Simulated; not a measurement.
```xyz
27
Lattice="2.751 0.000 0.000 0.000 2.751 0.000 0.000 0.000 65.969" Properties=species:S:1:pos:R:3 subject="Pd(100) / 5.0 Å vacuum / Rh(100) under bias" method="plane-wave DFT, PBE, PAW files; density and current solved under bias between two reservoirs (Landauer), atoms on ideal sites; PAW set soft_1 (and 1 further level or step)" program="unnamed code" settings_of_one_run="cutoff 420 eV, 7×7×1 k-mesh, Fermi-Dirac occupations, smearing width 0.1 eV, left face Pd(100), right face Rh(100), gap 5 A, plane to plane, PAW set soft 1" cost="2 runs, 37 min in all on 4 threads of Arm Neoverse V1, shared host (the runs of this entry)" notes="The program’s warnings: xc potential rough in thin density. On every other k-point the current differs by up to 6.9 % (at 0.6 V), a sign, though no proof, that the mesh serves." conductance_at_0_v="7.9e13 S/m²" current_density_at_minus_0p6_v="-5.02e13 A/m²" current_density_at_minus_0p3_v="-2.47e13 A/m²" current_density_at_0p3_v="2.54e13 A/m²" current_density_at_0p6_v="5.46e13 A/m²" voltage_drop_at_0p6_v="0.584 V"
Pd    0.000    0.000    7.000
Pd    1.375    1.375    8.945
Pd    0.000    0.000   10.890
Pd    1.375    1.375   12.835
Pd    0.000    0.000   14.780
Pd    1.375    1.375   16.724
Pd    0.000    0.000   18.669
Pd    1.375    1.375   20.614
Pd    0.000    0.000   22.559
Pd    1.375    1.375   24.504
Pd    0.000    0.000   26.449
Pd    1.375    1.375   28.394
Pd    0.000    0.000   30.339
Rh    0.000    0.000   35.339
Rh    1.375    1.375   37.157
Rh    0.000    0.000   38.974
Rh    1.375    1.375   40.792
Rh    0.000    0.000   42.610
Rh    1.375    1.375   44.427
Rh    0.000    0.000   46.245
Rh    1.375    1.375   48.063
Rh    0.000    0.000   49.881
Rh    1.375    1.375   51.698
Rh    0.000    0.000   53.516
Rh    1.375    1.375   55.334
Rh    0.000    0.000   57.152
Rh    1.375    1.375   58.969
```

[Logs are printed without paths, hosts, clocks, repeated set-up lines and the standing remarks that a program may print on its own settings, such as how far it seeks lower states.]

[Hosts, paths, dates, database ids (printed as entryN), source tags and the programs' standing remarks are cut or masked in the printed files.]
